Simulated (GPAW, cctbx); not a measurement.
# Reading charge transfer from structure factors

CdSiAsP, I2_12_12_1 (no. 24), a = 5.7981 Å, b = 5.8892 Å, c = 10.8384 Å, α = 90.00°, β = 90.00°, γ = 90.00°.

```csv
atom,mult.,x,y,z
Cd1,4,0,1/4,0.3842
As1,4,0.2853,1/2,1/4
P1,4,1/4,0.0480,0
Si1,4,1/2,3/4,0.3790
```

The cell comes from substitution in a known structure type and wasn't matched to any measured phase.

Absolute values of the static structure factors of the conventional cell from DFT (PBE, GPAW) against free spherical atoms, in electrons:

| hkl | d (Å) | free atoms | crystal |
| --- | --- | --- | --- |
| 002 | 5.419 | 46.35 | 46.39 |
| 011 | 5.175 | 83.20 | 82.69 |
| 101 | 5.112 | 59.02 | 58.64 |
| 110 | 4.132 | 67.64 | 67.55 |
| 112 | 3.286 | 259.83 | 260.64 |
| 013 | 3.079 | 80.75 | 80.87 |
| 103 | 3.066 | 127.27 | 127.22 |
| 020 | 2.945 | 57.73 | 56.79 |
| 200 | 2.899 | 60.34 | 59.36 |
| 004 | 2.710 | 44.55 | 43.92 |

**Question.** Which way does charge move, and which reflections show it best?

Project each element's phase sum on the total phase. |F| rises if density moves to atoms that scatter in phase and falls if it moves to atoms that scatter against it; the rule is for low angles, since changes of shape take over beyond. Where all elements are in phase the terms compete, and the compactness of the donor's and the acceptor's density matters too.

| hkl | Cd in phase | As in phase | P in phase | Si in phase | change (e) | (%) |
| --- | --- | --- | --- | --- | --- | --- |
| 002 | -0.5 | +4.0 | -4.0 | -0.2 | +0.04 | +0.1 |
| 011 | +3.0 | 0.0 | -1.2 | -2.9 | -0.51 | -0.6 |
| 101 | +2.7 | -0.9 | 0.0 | -2.8 | -0.39 | -0.7 |
| 110 | 0.0 | +3.9 | -3.8 | 0.0 | -0.09 | -0.1 |
| 112 | +3.2 | +2.3 | +2.3 | +3.2 | +0.81 | +0.3 |
| 013 | +2.3 | 0.0 | +1.2 | -2.6 | +0.12 | +0.2 |
| 103 | +3.3 | +0.9 | 0.0 | -3.0 | -0.05 | 0.0 |
| 020 | +4.0 | -4.0 | -3.3 | +4.0 | -0.94 | -1.6 |

Low-angle reflections that set elements apart and change by more than 0.05 e: 011, 101, 110, 013, 103 and 020 (002 hardly moves and tells little). The signs fit a gain of density on As and P and a loss on Cd and Si, apart from 013. The best witness is 020, -1.6 %, where P enters with -3.3. The real-space density agrees: Voronoi charges Cd +0.29, As -0.17, P -0.22, Si +0.10 e. The shortest bond, P–Si, has Δρ = +0.19 e/Å³ at its midpoint, a covalent bond charge.

Run times and hardware (CdSiAsP), on shared hosts:

| program | run | level | atoms | k-mesh | cutoff | hardware | wall time |
| --- | --- | --- | --- | --- | --- | --- | --- |
| GPAW | relaxation | PBE | 8 | 3×3×3 | 570 eV | 4 MPI ranks of AMD EPYC 9R45 (Zen 5) | 85 s |
| GPAW | SCF and density | PBE | 8 | 4×4×4 | 450 eV | 4 MPI ranks of AMD EPYC 9R45 (Zen 5) | 14 s |
| cctbx | structure factors | – | – | – | – | 1 thread of AMD EPYC 9R45 (Zen 5) | 0.16 s |

Each time is that of one step. Some steps read the files of earlier runs, which need not all be listed here.

[Outputs are excerpts: Python notices, other lines and further rows are left out; steps that failed or that the build refused (PBEsol, TPSS) are not shown.]

[Logs are printed without paths, hosts, clocks, repeated set-up lines and the standing remarks that a program may print on its own settings, such as how far it seeks lower states.]
